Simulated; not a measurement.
# Simulated XPS, UPS and emission spectra of FeNi3, part 2 of 5

What would valence photoemission of FeNi3 look like, and what sets its shape?

DFT, PBE, plane-wave PAW, default files, scalar-relativistic (the session's first sound run).

So far: Starting point; Self-consistent run, DOS and bands.

**2. Self-consistent run, DOS and bands (continued)**

Shapes are the site's partial DOS without matrix elements, which overweights lines from ligand s bands. Table of intensity by emission energy less the core level's binding energy, zero at the Fermi level; read off at these points; values in % of the unpolarised maximum:

```
emission energy less the core level's binding energy (eV)  Ni L-alpha  Fe L-alpha
                                                   -10.50       0.551       0.726
                                                   -10.25       0.590       0.784
                                                   -10.00       0.633       0.849
                                                    -9.75       0.682       0.924
                                                    -9.50       0.737        1.01
                                                    -9.25       0.800        1.11
                                                    -9.00       0.872        1.23
                                                    -8.75       0.956        1.37
                                                    -8.50        1.05        1.54
                                                    -8.25        1.17        1.75
                                                    -8.00        1.31        2.01
                                                    -7.75        1.48        2.34
                                                    -7.50        1.70        2.77
                                                    -7.25        1.96        3.32
                                                    -7.00        2.29        4.05
                                                    -6.75        2.72        5.03
                                                    -6.50        3.29        6.40
                                                    -6.25        4.06        8.38
                                                    -6.00        5.15        11.4
                                                    -5.75        6.74        16.5
                                                    -5.50        9.06        24.5
                                                    -5.25        12.2        35.6
                                                    -5.00        16.2        47.9
                                                    -4.75        21.3        60.5
                                                    -4.50        27.5        73.7
                                                    -4.25        34.0        87.1
                                                    -4.00        39.8        97.0
                                                    -3.75        45.3        99.9
                                                    -3.50        52.4        98.0
                                                    -3.25        61.6        96.0
                                                    -3.00        70.9        94.9
                                                    -2.75        78.8        94.1
                                                    -2.50        84.2        91.8
                                                    -2.25        87.2        88.1
                                                    -2.00        89.8        85.6
                                                    -1.75        93.5        84.5
                                                    -1.50        97.9        83.9
                                                    -1.25        99.9        82.5
                                                    -1.00        95.5        76.6
                                                    -0.75        79.8        60.3
                                                    -0.50        57.2        39.9
                                                    -0.25        38.2        25.9
                                                     0.00        24.8        17.1
                                                     0.25        15.4        10.5
                                                     0.50        9.69        6.52
                                                     0.75        6.71        4.61
                                                     1.00        5.06        3.59
                                                     1.25        4.02        2.93
```

Shapes are the site's partial DOS without matrix elements, which overweights lines from ligand s bands. Emission peaks, by row:

| line | energy (eV) | height (%) |
| --- | --- | --- |
| Ni L-alpha | -1.25 | 100 |
| Fe L-alpha | -3.75 | 100 |

Broadened DOS, unweighted empty DOS against E, zero at the Fermi level; read off at these points:

E (eV), broadened DOS, unweighted empty DOS (states/eV/cell) and a bar:
```
    -0.50       0.04 
     0.00       1.88 ##########
     0.50       5.59 ##############################
     0.57       5.64 ##############################
     1.00       3.52 ###################
     1.50       1.48 ########
     2.00       1.01 #####
     2.50       1.17 ######
     3.00       1.14 ######
     3.50       0.97 #####
     4.00       0.85 ####
     4.50       0.73 ####
     5.00       0.61 ###
     5.50       0.64 ###
     6.00       0.78 ####
     6.50       1.13 ######
     7.00       1.26 #######
     7.50       1.13 ######
     8.00       1.02 #####
     8.50       0.95 #####
     9.00       1.03 #####
     9.50       1.15 ######
    10.00       1.40 #######
    10.50       1.45 ########
    11.00       1.47 ########
```

Spin density in the ac plane at fractional y = 0.000, with atoms of Ni and Fe within 0.2 Å of it.

Ten even steps from '0' (0.0 e/Å³) to '9' (6.7 e/Å³), each cell a mean:
```
64100000000014
21000000000001
00000000000000
00000000000000
00000000000000
00000013100000
00000023100000
00000001000000
00000000000000
00000000000000
11000000000001
53100000000014
96200000000027
```
Columns run along a (3.5 Å), rows up along c (3.5 Å). Atoms in or near the plane, at fractional coordinates: Ni at (0.50, 0.50), Fe at (0.00, 0.00).

ELF in the ac plane at fractional y = 0.000, with atoms of Ni and Fe within 0.2 Å of it. It is the smooth field of the valence electrons, not physical close to the nuclei.

Values, 13 rows by 14 columns, each cell a mean:
```
0.79 0.68 0.45 0.21 0.16 0.24 0.28 0.28 0.28 0.22 0.15 0.26 0.50 0.71
0.53 0.46 0.30 0.18 0.21 0.26 0.25 0.24 0.25 0.26 0.19 0.20 0.34 0.48
0.24 0.21 0.18 0.20 0.24 0.22 0.19 0.18 0.19 0.23 0.24 0.19 0.18 0.22
0.14 0.16 0.22 0.24 0.21 0.21 0.24 0.25 0.23 0.21 0.22 0.24 0.20 0.16
0.23 0.25 0.26 0.21 0.21 0.28 0.36 0.40 0.35 0.26 0.20 0.23 0.26 0.24
0.28 0.28 0.24 0.18 0.24 0.36 0.54 0.63 0.50 0.34 0.22 0.19 0.25 0.28
0.29 0.28 0.24 0.18 0.24 0.38 0.56 0.67 0.53 0.35 0.22 0.19 0.25 0.28
0.26 0.27 0.26 0.20 0.22 0.31 0.42 0.48 0.40 0.29 0.20 0.21 0.26 0.27
0.16 0.18 0.23 0.24 0.21 0.22 0.26 0.28 0.25 0.22 0.21 0.25 0.22 0.18
0.18 0.17 0.17 0.22 0.24 0.21 0.19 0.19 0.19 0.21 0.24 0.21 0.17 0.17
0.45 0.38 0.26 0.18 0.22 0.25 0.23 0.22 0.24 0.26 0.21 0.18 0.28 0.40
0.74 0.64 0.42 0.20 0.16 0.25 0.28 0.28 0.28 0.23 0.15 0.24 0.47 0.67
0.87 0.75 0.51 0.23 0.14 0.22 0.28 0.29 0.27 0.20 0.14 0.29 0.56 0.79
```
Columns run along a (3.5 Å), rows up along c (3.5 Å). Atoms in or near the plane, at fractional coordinates: Ni at (0.50, 0.50), Fe at (0.00, 0.00).

Valence density in the ac plane at fractional y = 0.000, with atoms of Ni and Fe within 0.2 Å of it. It is the smooth field of the valence electrons, not physical close to the nuclei.

Ten steps, logarithmic in the rise over the least value, from '_' (0 e/Å³) to '@' (48 e/Å³), each cell a mean:
```
%%##++::______________::++##
**++--..______________..--++
::::..__________________..::
__________..----::..________
________..==****++--..______
________--**%%@@%%++::______
________--**@@@@%%++::______
________::++##%%**==..______
________..::--==--::________
....________......________..
++==::..______________..--==
##**==..______________::++##
@@%%++::______________--**%%
```
Columns run along a (3.5 Å), rows up along c (3.5 Å). Atoms in or near the plane, at fractional coordinates: Ni at (0.50, 0.50), Fe at (0.00, 0.00).

The spectra weight each projected shell by its atomic cross section (Dirac–Hartree–Slater) and angular factor, for unpolarised light with the analyser at 45° from the beam. Broadening, on top of any smearing of the DOS itself: a Gaussian of 0.45 eV and a Lorentzian of 0.1 eV plus 0.05 times the binding energy (full widths), Fermi edge at 300 K. Curves are cut 10 eV under the photon energy, above any shell that the free atom's threshold puts out of reach, or at the lower edge of the window: 10.7 eV at 21.2 eV, 10.7 eV at 150 eV, 10.7 eV at 1486.7 eV and 10.7 eV at 8047.8 eV. A star in tables and legends marks shells that hold the states left over by the projection (2.4 % of the filled ones), a stand-in for orbitals that the files don't project on. Dipole terms alone, which is rough above 3 keV; no background, satellites or final-state effects.

Share of each shell in the spectrum's area (%), by photon energy:

```
shell  21.2 eV  150 eV  1486.7 eV  8047.8 eV
Ni 4s      0.3     0.3        4.0       39.7
Ni 3d     70.6    82.8       82.4       42.4
Fe 4s      0.2     0.1        1.2       11.3
Fe 3d     28.6    16.8       12.0        5.5
```

At the Fermi level the DOS is 3.40 states/eV a cell, and on the broadened curves Ni 3d holds 80 % of the total there.

**3. With LDA**

This step: DFT, LDA, plane-wave PAW, default files, scalar-relativistic.

The run is repeated with LDA on the same cell, to see how much the levels hang on the functional.

The input, input.yaml:

```yaml
crystal:
  lattice:
    - [3.545, 0.0, 0.0]
    - [0.0, 3.545, 0.0]
    - [0.0, 0.0, 3.545]
  atoms:
    - { symbol: Ni, position: [0.5, 0.5, 0.0], spin: 1.0 }
    - { symbol: Ni, position: [0.5, 0.0, 0.5], spin: 1.0 }
    - { symbol: Ni, position: [0.0, 0.5, 0.5], spin: 1.0 }
    - { symbol: Fe, position: [0.0, 0.0, 0.0], spin: 3.0 }
magnetization:
  spin_polarized: true
kpoints:
  mp_grid: { grid: [10, 10, 10] }
  band_path:
    path:
      - [[0.0, 0.0, 0.0], [0.0, 0.5, 0.0], [0.5, 0.5, 0.0], [0.0, 0.0, 0.0], [0.5, 0.5, 0.5], [0.0, 0.5, 0.0]]
      - [[0.5, 0.5, 0.5], [0.5, 0.5, 0.0]]
    npoints: 15
scf:
  occupations: { method: fermi_dirac, width: 0.05 }
  n_extra_bands: 12
hamiltonian:
  xc: lda
  pseudopotentials: { kind: paw }
output:
  forces: true
  stress: true
  dos:
    projected: true
    de: 0.05
    e_range: [-28, 12]
    nscf_kmesh: { grid: [18, 18, 18] }
  fatbands: true
```

The run is started by

```
$ dft run input.yaml --threads 2 --pin off --max-ram 6144MiB --backend cpu --events-out ev --progress --plain --runs-dir out
```

Numbers of over 12 decimals in the logs are rounded to 6 here.

Output:

```text
[...]
Crystal: 4 atoms, lattice volume = 44.550 Å³
Basis set: ecut = 420 eV, 895 PW (Γ)
Bands: 47, of which v1, the nominal top of the filled ones, is band 35 counted from 1 (34 counted from 0)
Symmetry: 48 space group operations
[...]
k-points: 56 of 1000
[...]
Starting moments: Σ|m| = 6 μB on 4 of 4 sites
[...]
SCF iter   1: F=—  HF=-21738.248223 eV  |F-HF|=—  |Δ(HF+E_count)|=         —  Δρ=7.49e-2 (↑4.99e-2 ↓7.49e-2)  dr2=4.03e0  dr2_m=1.14e-1  M=5.423 μB ∫|m|=5.633 μB  β_m=0.30  ethr=3.10e-3  ⟨swp⟩=5.4  Hψ=17235  notcnv=0  defer=49
[...]
SCF iter  14: F=-21740.150476 eV  HF=-21740.150476 eV  |F-HF|=2.85e-8  |Δ(HF+E_count)|=   1.17e-9  Δρ=7.50e-6 (↑1.47e-6 ↓7.50e-6)  dr2=3.17e-8  dr2_m=3.96e-9  M=4.695 μB ∫|m|=5.035 μB  ethr=2.00e-11  ⟨swp⟩=7.2  Hψ=20655  notcnv=0
SCF 1 converged in 14 iterations: F = -21740.150476 eV  dr2 = 3.17e-8
[...]
NSCF: frozen V_eff on 92 k-points
[...]
SCF converged after 14 iterations
Magnetization: 4.6952 μB (37.3476 up, 32.6524 down)
Absolute magnetization: 5.0380 μB (∫|ρ↑−ρ↓|, with the PAW one-centre terms)
[...]
Per-site moments (μB) at R_I (Å): [(0.650873, 1.034011), (0.650873, 1.034011), (0.650873, 1.034011), (2.832272, 1.034011)]
Free energy (F): -21740.150476 eV
[...]
Internal energy: -21740.125049 eV  (E = F + TS)
E sigma→0 (E₀):  -21740.137763 eV
Entropy (-TS):   -0.025427 eV (-6.357 meV/atom)
Fermi energy:    17.785271 eV
[...]
--- Stress (GPa, compression-positive) ---
      -17.218040      -0.000000       0.000000
        0.000000     -17.218040       0.000000
       -0.000000       0.000000     -17.218040
  P = ⅓ Tr σ = -17.2180 GPa (-172.180 kbar)
--- Band table (eV; the first three rows and the last of 112) ---
  k-point 0 ↑: bands = [... 31 lower, 17.1833, 17.1833, 17.1833, 17.2510, 17.2510, 17.2510, 19.9395, 19.9395, ... 8 higher]
  k-point 1 ↑: bands = [... 31 lower, 16.9906, 17.0251, 17.1560, 17.1560, 17.1834, 17.2511, 19.2915, 20.3526, ... 8 higher]
  k-point 2 ↑: bands = [... 31 lower, 16.8392, 16.9636, 16.9636, 16.9742, 17.1836, 17.2514, 17.9685, 21.2956, ... 8 higher]
  k-point 55 ↓: bands = [... 31 lower, 17.4145, 17.8284, 17.8284, 17.8284, 18.5973, 18.5973, 18.5973, 18.8286, ... 8 higher]
```

Run time: 37 s. Hardware: 2 threads of Arm Neoverse V1, shared host; peak memory 0.64 GiB.

Numbers from this step:

```yaml
free_energy: -21740.1505 eV
energy_at_zero_smearing: -21740.1378 eV
smearing_term_ts: 0.02543 eV
fermi_energy: 17.79 eV
magnetization: 4.695 μB
absolute_magnetization: 5.038 μB
site_moments: 0.6509, 0.6509, 0.6509, 2.832 μB
pressure: -17.22 GPa
share_of_occupied_states_in_no_projected_shell: 0.0233 of the occupied states in the window
dos_at_the_fermi_level: 3.354 states/eV/cell
```

Electronic bands along the path, in eV, zero at the Fermi level; # counts the bands kept:

```csv
point,up #21,up #22,up #23,up #24,down #13,down #14,down #15,down #17
Γ,-0.53,2.15,2.15,2.15,0.00,0.25,0.25,0.94
0.47 of the way,-0.53,-0.27,3.88,3.88,-0.79,-0.49,-0.26,0.25
X,-0.60,-0.53,7.45,7.45,-0.97,-0.97,-0.84,-0.13
0.47 of the way,-0.70,-0.65,3.96,3.97,-0.93,-0.88,-0.80,-0.39
M,0.78,0.78,0.85,0.87,-1.20,-1.18,-1.18,-0.71
0.47 of the way,-0.85,1.20,1.29,5.81,-1.26,-0.92,-0.56,-0.15
Γ,-0.53,2.15,2.15,2.15,0.00,0.25,0.25,0.94
0.47 of the way,-0.66,2.08,2.08,2.22,-1.14,-0.90,-0.77,0.11
R,-0.56,-0.56,-0.56,-0.44,-0.45,-0.37,-0.37,0.04
0.47 of the way,-0.67,-0.65,2.83,2.88,-1.37,-1.28,-1.24,-0.04
X,-0.60,-0.53,7.45,7.45,-0.97,-0.97,-0.84,-0.13
jump to R,-0.56,-0.56,-0.56,-0.44,-0.45,-0.37,-0.37,0.04
0.47 of the way,0.49,0.49,0.51,0.57,-1.45,-1.36,-1.36,-0.20
M,0.78,0.78,0.85,0.87,-1.20,-1.18,-1.18,-0.71
```

Of the projections kept (Ni s, Ni d, Fe s, Fe d, not projected), the largest for each band there; the rest of the weight can lie on other orbitals:

| point | up #21 | up #22 | up #23 | up #24 | down #13 | down #14 | down #15 | down #17 |
| --- | --- | --- | --- | --- | --- | --- | --- | --- |
| Γ | Ni d 1.00 | not projected 1.00 | not projected 1.00 | not projected 1.00 | Ni d 1.00 | Ni d 1.00 | Ni d 1.00 | Fe d 0.62 |
| X | Ni d 0.59 | Ni d 1.00 | not projected 0.96 | not projected 0.96 | Ni d 0.99 | Ni d 0.99 | Ni d 0.98 | Fe d 0.70 |
| M | Ni d 0.58 | Ni d 0.58 | Fe s 0.44 | Ni s 0.45 | Ni d 1.00 | Ni d 1.00 | Ni d 1.00 | Ni d 1.00 |
| Γ | Ni d 1.00 | not projected 1.00 | not projected 1.00 | not projected 1.00 | Ni d 1.00 | Ni d 1.00 | Ni d 1.00 | Fe d 0.62 |
| R | not projected 1.00 | not projected 1.00 | not projected 1.00 | not projected 1.00 | not projected 1.00 | not projected 1.00 | not projected 1.00 | Ni d 1.00 |
| X | Ni d 0.59 | Ni d 1.00 | not projected 0.96 | not projected 0.96 | Ni d 0.99 | Ni d 0.99 | Ni d 0.98 | Fe d 0.70 |

The DOS has structure finer than the step of the table below, so its rows give means over 0.5 eV, whole bins alone (the curve runs from -10.6 to 12.0 eV). Peaks (eV: height): total -2.42: 11.2, -1.52: 12.5, -0.82: 14.2, 0.28: 7.38; Ni 3d -2.42: 8.46, -1.52: 10.2, -0.82: 11.8, 0.28: 3.03; Fe 3d -3.92: 2.20, -2.42: 2.16, -0.82: 2.04, 0.38: 4.01; Ni 4s -5.03: 0.759, 1.27: 0.392, 6.58: 0.514, 9.78: 0.359; Fe 4s -4.12: 0.238, -0.72: 0.0966, 2.58: 0.135, 6.88: 0.153.

* holds the states left over by the projection beside any projected weight of its own, shared among the starred shells. Table of DOS by E, zero at the Fermi level; means over each step; values in states/eV/cell:

```csv
E (eV),total,Ni 3d,Fe 3d,Ni 4s,Fe 4s,Ni 4p*,Fe 4p*
-9.5,0,0,0,0,0,0,0
-9.0,0.0675,2.6e-5,1.3e-5,0.0483,0.0190,9.6e-5,4.8e-5
-8.5,0.209,4.3e-4,2.4e-4,0.150,0.0573,6.8e-4,3.5e-4
-8.0,0.303,0.00207,0.00113,0.217,0.0804,0.00162,8.4e-4
-7.5,0.390,0.00629,0.00341,0.276,0.0993,0.00282,0.00144
-7.0,0.482,0.0156,0.00843,0.335,0.117,0.00431,0.00214
-6.5,0.601,0.0352,0.0199,0.400,0.136,0.00628,0.00297
-6.0,0.751,0.0783,0.0424,0.481,0.136,0.00871,0.00422
-5.5,1.12,0.211,0.141,0.590,0.161,0.0136,0.00584
-5.0,2.43,0.823,0.652,0.723,0.194,0.0244,0.00935
-4.5,3.68,1.72,1.06,0.632,0.209,0.0410,0.0145
-4.0,5.79,3.35,1.70,0.431,0.207,0.0845,0.0286
-3.5,5.70,3.58,1.59,0.257,0.114,0.119,0.0404
-3.0,7.87,5.87,1.52,0.160,0.0595,0.192,0.0652
-2.5,9.47,7.30,1.58,0.207,0.0588,0.241,0.0817
-2.0,8.93,6.99,1.36,0.216,0.0486,0.240,0.0810
-1.5,10.2,8.19,1.50,0.171,0.0566,0.177,0.0595
-1.0,11.1,9.23,1.53,0.122,0.0748,0.141,0.0471
-0.5,5.44,4.52,0.612,0.133,0.0744,0.0694,0.0230
0.0,3.25,2.23,0.717,0.161,0.0535,0.0687,0.0229
0.5,6.12,2.45,3.15,0.263,0.0681,0.138,0.0463
1.0,3.22,1.23,1.40,0.315,0.0791,0.138,0.0463
1.5,1.38,0.432,0.300,0.338,0.0791,0.172,0.0578
2.0,0.970,0.208,0.151,0.247,0.0753,0.216,0.0721
2.5,1.16,0.209,0.205,0.245,0.122,0.283,0.0942
3.0,1.15,0.179,0.158,0.255,0.111,0.332,0.111
3.5,0.973,0.130,0.0962,0.209,0.0830,0.341,0.114
4.0,0.860,0.0983,0.0658,0.169,0.0637,0.347,0.116
4.5,0.739,0.0718,0.0449,0.129,0.0465,0.336,0.112
5.0,0.619,0.0511,0.0305,0.0910,0.0322,0.310,0.103
5.5,0.632,0.0488,0.0254,0.164,0.0311,0.273,0.0909
6.0,0.769,0.0575,0.0238,0.277,0.0775,0.250,0.0833
6.5,1.12,0.0791,0.0459,0.464,0.122,0.311,0.104
7.0,1.26,0.0763,0.0411,0.408,0.143,0.440,0.147
7.5,1.13,0.0565,0.0281,0.258,0.0995,0.519,0.173
8.0,1.02,0.0423,0.0200,0.165,0.0652,0.545,0.182
8.5,0.946,0.0332,0.0152,0.112,0.0440,0.556,0.185
9.0,1.03,0.0314,0.0133,0.154,0.0387,0.591,0.197
9.5,1.11,0.0307,0.0126,0.195,0.0575,0.609,0.203
10.0,1.40,0.0356,0.0149,0.328,0.0870,0.705,0.235
10.5,1.45,0.0310,0.0124,0.283,0.0737,0.788,0.263
11.0,1.46,0.0257,0.0103,0.204,0.0592,0.869,0.290
11.5,1.51,0.0227,0.00914,0.165,0.0571,0.945,0.315
```

Maxima picked by a test of local sharpness, so broad peaks and shoulders can be missing; peaks within 0.45 eV of a curve's cut are left out. Valence peaks, by row:

| photon energy (eV) | binding energy (eV) | height (% of the maximum within 13 eV) | main shell | its share (%) |
| --- | --- | --- | --- | --- |
| 21.2 | 3.85 | 48.32 | Ni 3d | 53.61 |
| 21.2 | 2.45 | 80.11 | Ni 3d | 72.67 |
| 21.2 | 1.95 | 73.28 | Ni 3d | 75 |
| 21.2 | 1.5 | 90.18 | Ni 3d | 77.4 |
| 21.2 | 0.85 | 100 | Ni 3d | 78.63 |
| 21.2 | 0.15 | 22.2 | Ni 3d | 79.84 |
| 60 | 3.85 | 44.83 | Ni 3d | 61.34 |
| 60 | 2.45 | 78.51 | Ni 3d | 78.71 |
| 60 | 1.95 | 72.24 | Ni 3d | 80.76 |
| 60 | 1.5 | 89.73 | Ni 3d | 82.58 |
| 60 | 0.85 | 100 | Ni 3d | 83.47 |
| 60 | 0.15 | 22.18 | Ni 3d | 84.83 |
| 1487 | 3.9 | 41.82 | Ni 3d | 71.08 |
| 1487 | 2.45 | 77.2 | Ni 3d | 86.44 |
| 1487 | 1.5 | 89.71 | Ni 3d | 89.2 |
| 1487 | 0.85 | 100 | Ni 3d | 90.14 |
| 1487 | 0.15 | 23.16 | Ni 3d | 87.71 |
| 5950 | 4.2 | 75.08 | Ni 4s | 47.51 |
| 5950 | 3.1 | 66.48 | Ni 3d | 64.19 |
| 5950 | 2.45 | 83.85 | Ni 3d | 69.74 |
| 5950 | 2.2 | 81.27 | Ni 3d | 68.89 |
| 5950 | 1.5 | 93.2 | Ni 3d | 75.24 |
| 5950 | 0.8 | 100 | Ni 3d | 78.71 |
| 8048 | 4.85 | 97.77 | Ni 4s | 72.57 |
| 8048 | 4.3 | 100 | Ni 4s | 60.51 |
| 8048 | 3.15 | 70.58 | Ni 3d | 51.29 |
| 8048 | 2.45 | 85.75 | Ni 3d | 59.64 |
| 8048 | 2.2 | 84.41 | Ni 3d | 58 |
| 8048 | 1.5 | 92.75 | Ni 3d | 66.11 |
| 8048 | 0.8 | 97.25 | Ni 3d | 70.78 |

Spectra as before, but with a recipe of its own (widths, and in some runs the light), which changes peak heights and what is resolved: Gaussian 0.15 eV, Lorentzian 0.05 eV plus 0.03 times the binding energy, unpolarised light, analyser at 90°, Fermi edge at 300 K; some photon energies differ too.

The two runs compared:

| quantity | this run | base run | difference |
| --- | --- | --- | --- |
| DOS at the Fermi level (states/eV/cell) | 3.3539 | 3.3997 | -0.0458 |

(Continued in part 3 of 5.)

[Logs are printed without paths, hosts, clocks, repeated set-up lines and the standing remarks that a program may print on its own settings, such as how far it seeks lower states.]

[Hosts, paths, dates, database ids (printed as entryN), source tags and the programs' standing remarks are cut or masked in the printed files.]

[Maps of the electrostatic potential energy from the program leave out the sawtooth potential of an applied field or a dipole correction, so their vacuum need not be flat; work functions include it.]

[Peak lists hold at most the 14 tallest peaks of each spectrum; further lines can be left out.]
